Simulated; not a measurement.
Consider K(110) monolayer.

The cell holds 1 atom: 1 K. Cell: a = 4.529 Å, b = 4.529 Å, c = 18.000 Å, α = 90.0°, β = 90.0°, γ = 70.5°. Vacuum lies along c.

```xyz
1
Lattice="3.6982 -2.6150 0.0000 3.6982 2.6150 0.0000 0.0000 0.0000 18.0000" Properties=species:S:1:pos:R:3
K     0.0000    0.0000    9.0000
```

Method: plane-wave DFT, PBE, built-in PAW. Run with metal K, face 110, setting 1 layer.

Running mean over 3.698 Å of the planar mean; the ramp of the sawtooth is left out.

Q: Give the electron's electrostatic potential energy less the Fermi level against z at this level of theory.

In the vacuum the potential turns flat, and its height over the Fermi level, 2.45 eV, is the work function of the face beside that plateau.

Table of electron's electrostatic potential energy less the Fermi level by z:

```
z (Å)  electron's electrostatic potential energy less the Fermi level (eV)
  3.0                                                                 2.45
  3.5                                                                 2.44
  4.0                                                                 2.44
  4.5                                                                 2.42
  5.0                                                                 2.38
  5.5                                                                 2.30
  6.0                                                                 2.14
  6.5                                                                 1.77
  7.0                                                                0.978
  7.5                                                               0.0201
  8.0                                                               -0.585
  8.5                                                               -0.821
  9.0                                                               -0.884
  9.5                                                               -0.821
 10.0                                                               -0.585
 10.5                                                               0.0201
 11.0                                                                0.978
 11.5                                                                 1.77
 12.0                                                                 2.14
 12.5                                                                 2.30
 13.0                                                                 2.38
 13.5                                                                 2.42
 14.0                                                                 2.44
 14.5                                                                 2.44
 15.0                                                                 2.45
```

Measured cost of this study's runs, whether or not they are used above (SCF, PBE, K, k-mesh 10×10×1, cutoff 420 eV), all on 2 threads of Arm Neoverse N1, shared host:

| atoms | runs | wall time |
| --- | --- | --- |
| 1 | 1 | 17 s |
| 2 | 1 | 26 s |
| 3 | 1 | 41 s |
| 4 | 1 | 52 s |
| 5 | 1 | 80 s |
| 6 | 1 | 1.7 min |
| 8 | 1 | 2.9 min |
| 10 | 1 | 4.4 min |
| 13 | 1 | 6.3 min |
| 7 | 3 | 84 s to 2.5 min each |

[Logs are printed without paths, hosts, clocks, repeated set-up lines and the standing remarks that a program may print on its own settings, such as how far it seeks lower states.]

[Hosts, paths, dates, database ids (printed as entryN), source tags and the programs' standing remarks are cut or masked in the printed files.]

[Maps of the electrostatic potential energy from the program leave out the sawtooth potential of an applied field or a dipole correction, so their vacuum need not be flat; planar profiles and work functions include it.]
